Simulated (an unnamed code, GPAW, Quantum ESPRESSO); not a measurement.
# Photoemission of a BP sheet with a substitutional Fe in every 18 sites, part 5 of 6

What would XPS and angle-resolved spectra of a BP sheet with a substitutional Fe in every 18 sites look like?

unnamed code, Quantum ESPRESSO 7.5 and GPAW 26.7.0; DFT, PBE, plane-wave PAW, default files, scalar-relativistic (the session's first sound run).

So far, work function, upper face (eV): step 3 (relaxation, PBE) 4.49; step 4 (bands, DOS and potential, PBE) 4.50; step 6 (Quantum ESPRESSO: planar potential) 4.50.

## Step 7: Projected DOS and spectra

Level of this step: DFT, PBE, plane waves, ultrasoft GBRV pseudopotentials, scalar-relativistic (Quantum ESPRESSO).

projwfc.x splits the states by atom and shell, which the spectra need, since each shell has its own cross section.

File projwfc.in:

```
&projwfc
  prefix = 'pes'
  outdir = './tmp'
  filpdos = 'pes'
  ngauss = 0
  degauss = 0.01102
  DeltaE = 0.05
  Emin = -32.21
  Emax = 9.79
/
```

The run is started by

```
$ OMP_NUM_THREADS=1 mpirun -n 8 projwfc.x -in projwfc.in > projwfc.out
```

Numbers of over 12 decimals in the logs are rounded to 6 here.

What it wrote:

```text
[banner, memory and clock lines left out]
Program PROJWFC v.7.5 starts

          URL

     ./tmp/pes.save/

     IMPORTANT: XC functional enforced from input :
     Exchange-correlation= PBE
                           (   1   4   3   4   0   0   0)
     Any further DFT definition will be discarded
     Please, verify this is what you really want

     Check: negative core charge=   -0.000003

     negative rho (up, down):  2.537E-03 7.707E-04

     Adding external electric field

     Computed dipole along edir(3) :
        Dipole                0.4030 Ry au,          1.0242 Debye
        Dipole field          0.0006 Ry au,

        Potential amp.       -0.0339 Ry
        Total length         26.5211 bohr

     Adding external electric field

     Computed dipole along edir(3) :
        Dipole                0.4030 Ry au,          1.0242 Debye
        Dipole field          0.0006 Ry au,

        Potential amp.       -0.0339 Ry
        Total length         26.5211 bohr

     Gaussian broadening (read from input): ngauss,degauss=   0    0.011020

     Calling projwave ....
     one sub-group per band group will be used

     linear algebra parallelized on   4 procs

  Problem Sizes
  natomwfc =           81
  nx       =           41
  nbnd     =           63
  nkstot   =           40
  npwx     =         4256
  nkb      =          234

     Atomic states used for projection
     (read from pseudopotential files):

     state #   1: atom   1 (Fe ), wfc  1 (l=0 m= 1)
     state #   2: atom   1 (Fe ), wfc  2 (l=1 m= 1)
     state #   3: atom   1 (Fe ), wfc  2 (l=1 m= 2)
     state #   4: atom   1 (Fe ), wfc  2 (l=1 m= 3)
     state #   5: atom   1 (Fe ), wfc  3 (l=2 m= 1)
     state #   6: atom   1 (Fe ), wfc  3 (l=2 m= 2)
     state #   7: atom   1 (Fe ), wfc  3 (l=2 m= 3)
     state #   8: atom   1 (Fe ), wfc  3 (l=2 m= 4)
     state #   9: atom   1 (Fe ), wfc  3 (l=2 m= 5)
     state #  10: atom   1 (Fe ), wfc  4 (l=0 m= 1)
     state #  11: atom   1 (Fe ), wfc  5 (l=1 m= 1)
     state #  12: atom   1 (Fe ), wfc  5 (l=1 m= 2)
     state #  13: atom   1 (Fe ), wfc  5 (l=1 m= 3)
     state #  14: atom   2 (B  ), wfc  1 (l=0 m= 1)
     state #  15: atom   2 (B  ), wfc  2 (l=1 m= 1)
     state #  16: atom   2 (B  ), wfc  2 (l=1 m= 2)
     state #  17: atom   2 (B  ), wfc  2 (l=1 m= 3)
     state #  18: atom   3 (B1 ), wfc  1 (l=0 m= 1)
     state #  19: atom   3 (B1 ), wfc  2 (l=1 m= 1)
     state #  20: atom   3 (B1 ), wfc  2 (l=1 m= 2)
     state #  21: atom   3 (B1 ), wfc  2 (l=1 m= 3)
     state #  22: atom   4 (P  ), wfc  1 (l=0 m= 1)
     state #  23: atom   4 (P  ), wfc  2 (l=1 m= 1)
     state #  24: atom   4 (P  ), wfc  2 (l=1 m= 2)
     state #  25: atom   4 (P  ), wfc  2 (l=1 m= 3)
     state #  26: atom   5 (P  ), wfc  1 (l=0 m= 1)
     state #  27: atom   5 (P  ), wfc  2 (l=1 m= 1)
     state #  28: atom   5 (P  ), wfc  2 (l=1 m= 2)
     state #  29: atom   5 (P  ), wfc  2 (l=1 m= 3)
     state #  30: atom   6 (B1 ), wfc  1 (l=0 m= 1)
     state #  31: atom   6 (B1 ), wfc  2 (l=1 m= 1)
     state #  32: atom   6 (B1 ), wfc  2 (l=1 m= 2)
     state #  33: atom   6 (B1 ), wfc  2 (l=1 m= 3)
     state #  34: atom   7 (B  ), wfc  1 (l=0 m= 1)
     state #  35: atom   7 (B  ), wfc  2 (l=1 m= 1)
     state #  36: atom   7 (B  ), wfc  2 (l=1 m= 2)
     state #  37: atom   7 (B  ), wfc  2 (l=1 m= 3)
     state #  38: atom   8 (B1 ), wfc  1 (l=0 m= 1)
     state #  39: atom   8 (B1 ), wfc  2 (l=1 m= 1)
     state #  40: atom   8 (B1 ), wfc  2 (l=1 m= 2)
     state #  41: atom   8 (B1 ), wfc  2 (l=1 m= 3)
     state #  42: atom   9 (P  ), wfc  1 (l=0 m= 1)
     state #  43: atom   9 (P  ), wfc  2 (l=1 m= 1)
     state #  44: atom   9 (P  ), wfc  2 (l=1 m= 2)
     state #  45: atom   9 (P  ), wfc  2 (l=1 m= 3)
     state #  46: atom  10 (P  ), wfc  1 (l=0 m= 1)
     state #  47: atom  10 (P  ), wfc  2 (l=1 m= 1)
     state #  48: atom  10 (P  ), wfc  2 (l=1 m= 2)
     state #  49: atom  10 (P  ), wfc  2 (l=1 m= 3)
[...]
state #  54: atom  12 (B  ), wfc  1 (l=0 m= 1)
     state #  55: atom  12 (B  ), wfc  2 (l=1 m= 1)
     state #  56: atom  12 (B  ), wfc  2 (l=1 m= 2)
     state #  57: atom  12 (B  ), wfc  2 (l=1 m= 3)
[...]
state #  62: atom  14 (B1 ), wfc  1 (l=0 m= 1)
     state #  63: atom  14 (B1 ), wfc  2 (l=1 m= 1)
     state #  64: atom  14 (B1 ), wfc  2 (l=1 m= 2)
     state #  65: atom  14 (B1 ), wfc  2 (l=1 m= 3)
     state #  66: atom  15 (P  ), wfc  1 (l=0 m= 1)
     state #  67: atom  15 (P  ), wfc  2 (l=1 m= 1)
     state #  68: atom  15 (P  ), wfc  2 (l=1 m= 2)
     state #  69: atom  15 (P  ), wfc  2 (l=1 m= 3)
     state #  70: atom  16 (B1 ), wfc  1 (l=0 m= 1)
     state #  71: atom  16 (B1 ), wfc  2 (l=1 m= 1)
     state #  72: atom  16 (B1 ), wfc  2 (l=1 m= 2)
     state #  73: atom  16 (B1 ), wfc  2 (l=1 m= 3)
     state #  74: atom  17 (P  ), wfc  1 (l=0 m= 1)
     state #  75: atom  17 (P  ), wfc  2 (l=1 m= 1)
     state #  76: atom  17 (P  ), wfc  2 (l=1 m= 2)
     state #  77: atom  17 (P  ), wfc  2 (l=1 m= 3)
     state #  78: atom  18 (B1 ), wfc  1 (l=0 m= 1)
     state #  79: atom  18 (B1 ), wfc  2 (l=1 m= 1)
     state #  80: atom  18 (B1 ), wfc  2 (l=1 m= 2)
     state #  81: atom  18 (B1 ), wfc  2 (l=1 m= 3)

 k =   0.0000000000  0.0000000000  0.0000000000
==== e(   1) =   -89.61719 eV ====
     psi = 0.963*[#   1]+0.008*[#  57]+0.006*[#  16]+0.006*[#  36]+0.002*[#  14]
          +0.002*[#  34]+0.002*[#  54]+0.002*[#  10]+0.002*[#  17]+0.002*[#  37]
          +0.001*[#  35]+0.001*[#  55]+0.001*[#  15]
    |psi|^2 = 1.000
==== e(   2) =   -55.78245 eV ====
     psi = 0.931*[#   4]+0.041*[#   2]+0.020*[#   3]+0.002*[#  57]+0.002*[#  36]
          +0.001*[#  54]
    |psi|^2 = 1.000
==== e(   3) =   -55.74583 eV ====
     psi = 0.934*[#   3]+0.048*[#   2]+0.009*[#   4]+0.002*[#  16]+0.001*[#  14]
          +0.001*[#  17]
    |psi|^2 = 1.000
==== e(   4) =   -55.61188 eV ====
     psi = 0.907*[#   2]+0.051*[#   4]+0.037*[#   3]+0.001*[#  57]
    |psi|^2 = 1.000
==== e(   5) =   -15.87627 eV ====
     psi = 0.089*[#  66]+0.081*[#  22]+0.063*[#  42]+0.063*[#  58]+0.063*[#  74]
          +0.063*[#  26]+0.063*[#  46]+0.063*[#  50]+0.057*[#  30]+0.057*[#  18]
          +0.057*[#  70]+0.055*[#  38]+0.055*[#  62]+0.055*[#  78]+0.023*[#  14]
          +0.023*[#  34]+0.023*[#  54]+0.008*[#  10]+0.006*[#  57]+0.004*[#  16]
          +0.004*[#  36]+0.003*[#  11]+0.001*[#  17]+0.001*[#  37]
    |psi|^2 = 0.990
==== e(   6) =   -14.47370 eV ====
     psi = 0.229*[#  22]+0.229*[#  66]+0.042*[#  41]+0.037*[#  18]+0.037*[#  30]
          +0.037*[#  70]+0.035*[#  78]+0.034*[#  38]+0.034*[#  62]+0.032*[#  64]
[...]
+0.001*[#  62]+0.001*[#  60]+0.001*[#  78]+0.001*[#  41]
[...]
+0.001*[#  21]+0.001*[#  51]
[...]
+0.002*[#  29]+0.001*[#  49]
[...]
+0.002*[#  81]
[...]
+0.001*[#  64]
[...]
+0.001*[#  72]+0.001*[#  78]+0.001*[#   3]
[...]
+0.001*[#  27]+0.001*[#  80]
[...]
+0.062*[#  63]+0.059*[#  31]+0.054*[#  79]
[...]
+0.001*[#  14]
[...]
+0.001*[#  20]+0.001*[#  27]+0.001*[#  54]+0.001*[#  50]
[...]
+0.001*[#  78]
[...]
+0.001*[#  42]+0.001*[#  51]+0.001*[#  79]+0.001*[#  80]
[...]
+0.001*[#  73]
[...]
+0.166*[#  47]
[...]
+0.001*[#  36]+0.001*[#  17]+0.001*[#  60]
[...]
+0.001*[#  70]+0.001*[#  30]
[...]
+0.001*[#  48]
[...]
+0.001*[#   4]+0.001*[#  69]+0.001*[#  73]+0.001*[#  27]
[...]
+0.004*[#  37]+0.004*[#  71]+0.003*[#  65]+0.003*[#  81]
[...]
+0.001*[#  16]+0.001*[#  55]
[...]
+0.001*[#  62]+0.001*[#  64]+0.001*[#  65]
[...]
+0.001*[#  64]
[...]
+0.002*[#  30]+0.002*[#  59]+0.002*[#  15]+0.001*[#  51]
[...]
+0.001*[#  44]+0.001*[#  54]+0.001*[#  51]
[...]
+0.001*[#  38]+0.001*[#  12]+0.001*[#  50]+0.001*[#  51]
[...]
+0.001*[#  57]+0.001*[#  42]
[...]
+0.001*[#  14]+0.001*[#  34]
[...]
+0.001*[#  15]+0.001*[#  44]+0.001*[#  76]
[...]
+0.004*[#  35]+0.001*[#   5]
[...]
+0.001*[#  65]
[...]
+0.002*[#  38]+0.002*[#  47]+0.001*[#  65]
[...]
k =   0.0000000000  0.1924500897  0.0000000000
[...]
+0.001*[#  35]+0.001*[#  55]+0.001*[#  15]
[...]
+0.001*[#  54]
[...]
psi = 0.907*[#   2]+0.051*[#   4]+0.037*[#   3]+0.001*[#  57]
[...]
+0.001*[#  53]+0.001*[#  61]+0.001*[#  73]
[...]
+0.002*[#  28]+0.002*[#  48]
[...]
+0.002*[#  45]+0.002*[#  77]
[...]
+0.001*[#  21]+0.001*[#  33]
[...]
+0.003*[#  52]+0.003*[#  60]
[...]
+0.001*[#  28]+0.001*[#  48]
[...]
+0.002*[#  53]+0.002*[#  61]+0.002*[#  77]
[...]
+0.003*[#  57]+0.003*[#  10]+0.002*[#  13]+0.001*[#   8]
[...]
+0.006*[#  58]+0.003*[#  16]+0.003*[#  36]+0.002*[#   6]
[...]
+0.002*[#  24]+0.002*[#  36]+0.002*[#  72]+0.001*[#  33]
[...]
+0.001*[#  59]+0.001*[#  60]+0.001*[#  50]+0.001*[#  58]
[...]
+0.001*[#  12]+0.001*[#  29]+0.001*[#  49]
[...]
+0.012*[#  76]+0.005*[#  12]+0.001*[#  34]+0.001*[#  14]
[...]
+0.001*[#  13]+0.001*[#  36]+0.001*[#  77]+0.001*[#  45]
[...]
+0.001*[#  72]+0.001*[#  65]+0.001*[#  81]
[...]
+0.002*[#  73]
[...]
+0.001*[#  71]+0.001*[#  16]+0.001*[#  75]
[...]
k =   0.0000000000  0.3849001795  0.0000000000
[...]
+0.001*[#  15]+0.001*[#  35]+0.001*[#  55]
[...]
+0.001*[#  54]
[...]
+0.001*[#  17]
[...]
psi = 0.907*[#   2]+0.051*[#   4]+0.037*[#   3]+0.001*[#  57]
[...]
+0.002*[#  45]+0.002*[#  69]+0.002*[#  77]+0.001*[#  11]
[...]
+0.002*[#  76]+0.002*[#  28]+0.002*[#  48]
[...]
+0.002*[#  33]
[...]
+0.005*[#  60]+0.004*[#  13]+0.003*[#  25]+0.002*[#  11]
[...]
+0.002*[#  28]+0.002*[#  48]+0.002*[#  13]+0.001*[#  10]
[...]
+0.001*[#  28]+0.001*[#  48]
[...]
+0.002*[#  12]
[...]
+0.002*[#  66]+0.001*[#  17]+0.001*[#  37]
[...]
+0.003*[#  76]+0.003*[#  80]+0.002*[#  42]+0.002*[#  74]
[...]
+0.007*[#  74]+0.006*[#  56]+0.006*[#  12]+0.006*[#  16]+0.005*[
[... cut ...]
2]+0.018*[#  65]+0.017*[#  48]
[...]
+0.002*[#  16]+0.001*[#   6]
[...]
+0.002*[#  11]+0.002*[#  25]+0.001*[#   5]
[...]
+0.002*[#  21]+0.002*[#   7]+0.001*[#  26]+0.001*[#  20]
[...]
+0.002*[#   8]+0.002*[#  57]+0.001*[#  49]
[...]
+0.001*[#  50]+0.001*[#  12]
[...]
+0.001*[#  44]
[...]
+0.001*[#  66]+0.001*[#   7]
[...]
+0.002*[#  80]+0.001*[#   6]+0.001*[#  46]
[...]
+0.001*[#  11]+0.001*[#  73]
[...]
+0.001*[#   7]+0.001*[#  22]+0.001*[#  12]+0.001*[#  78]
[...]
==== e(  28) =    -5.76992 eV ====
     psi = 0.059*[#  24]+0.052*[#  81]+0.047*[#  61]+0.043*[#  21]+0.040*[#  43]
[...]
+0.001*[#  11]+0.001*[#  26]+0.001*[#  70]+0.001*[#  12]
    |psi|^2 = 0.987
==== e(  29) =    -5.47888 eV ====
     psi = 0.043*[#  37]+0.043*[#  69]+0.042*[#  29]+0.040*[#  17]+0.035*[#  59]
[...]
+0.001*[#  11]+0.001*[#  26]
    |psi|^2 = 0.988
==== e(  30) =    -5.44777 eV ====
     psi = 0.061*[#  59]+0.060*[#  51]+0.052*[#  47]+0.046*[#  75]+0.044*[#  27]
[...]
+0.001*[#  61]
    |psi|^2 = 0.985
==== e(  31) =    -4.90047 eV ====
     psi = 0.084*[#  57]+0.067*[#  33]+0.060*[#  37]+0.057*[#  73]+0.049*[#  53]
[...]
+0.001*[#  39]+0.001*[#  46]+0.001*[#  62]
    |psi|^2 = 0.989
==== e(  32) =    -4.76918 eV ====
     psi = 0.095*[#  16]+0.072*[#  57]+0.069*[#   9]+0.061*[#  36]+0.045*[#  10]
[...]
+0.001*[#  50]+0.001*[#  11]
    |psi|^2 = 0.989
==== e(  33) =    -4.64581 eV ====
     psi = 0.086*[#  19]+0.074*[#  47]+0.062*[#  35]+0.061*[#  67]+0.058*[#  75]
[...]
+0.001*[#  80]+0.001*[#  76]
    |psi|^2 = 0.989
==== e(  34) =    -4.33187 eV ====
     psi = 0.154*[#  36]+0.095*[#   9]+0.065*[#  16]+0.057*[#   6]+0.043*[#  37]
[...]
+0.001*[#  51]
    |psi|^2 = 0.990
==== e(  35) =    -4.18337 eV ====
     psi = 0.114*[#  59]+0.089*[#  51]+0.072*[#   8]+0.058*[#  23]+0.057*[#  31]
[...]
+0.029*[#  35]+0.028*[#  79]+0.026*[#  63]+0.023*[#  81]+0.023*[#  55]
          +0.023*[#   7]+0.019*[#  37]+0.017*[#   6]+0.015*[#  77]+0.014*[#  43]
          +0.014*[#  67]+0.013*[#  65]+0.012*[#  36]+0.012*[#  27]+0.011*[#  19]
          +0.010*[#  41]+0.010*[#  75]+0.010*[#  49]+0.008*[#  45]+0.006*[#  17]
          +0.006*[#  12]+0.004*[#  13]+0.004*[#  54]+0.004*[#  11]+0.003*[#   5]
          +0.003*[#  16]+0.003*[#  40]+0.003*[#  21]+0.003*[#  29]+0.003*[#  52]
          +0.003*[#  10]+0.003*[#  25]+0.003*[#  39]+0.002*[#  28]+0.002*[#  48]
          +0.002*[#  60]+0.002*[#  44]+0.002*[#  14]+0.001*[#  30]+0.001*[#  33]
          +0.002*[#  34]+0.001*[#  20]+0.001*[#  76]+0.001*[#  80]
    |psi|^2 = 0.
```

This step gave:

```yaml
share_of_occupied_states_in_no_projected_shell: 0.0105 of the occupied states in the window
dos_at_the_fermi_level: 6.362 states/eV/cell
```

## Step 8: Cross-check between programs

Same cell, functional and SCF mesh; potentials, basis and cutoffs are each program's own. Levels count from each run's own zero.

```tsv
quantity	unnamed code	QE
work function, upper face (eV)	4.50	4.50
level at K (eV)	-0.21	-
level at K (eV)	-0.13	-
level at K (eV)	1.00	-
level at K (eV)	1.01	-
level at Γ (eV)	-2.09	-
level at Γ (eV)	-2.08	-
level at Γ (eV)	-1.75	-
level at Γ (eV)	3.31	-
level at M (eV)	-1.33	-
level at M (eV)	-1.28	-
level at M (eV)	1.56	-
level at M (eV)	3.03	-
```

(Continued in part 6 of 6.)

[Logs are printed without paths, hosts, clocks, repeated set-up lines and the standing remarks that a program may print on its own settings, such as how far it seeks lower states.]

[Hosts, paths, dates, database ids (printed as entryN), source tags and the programs' standing remarks are cut or masked in the printed files.]

[Maps of the electrostatic potential energy from the unnamed code leave out the sawtooth potential of an applied field or a dipole correction, so their vacuum need not be flat; work functions include it.]
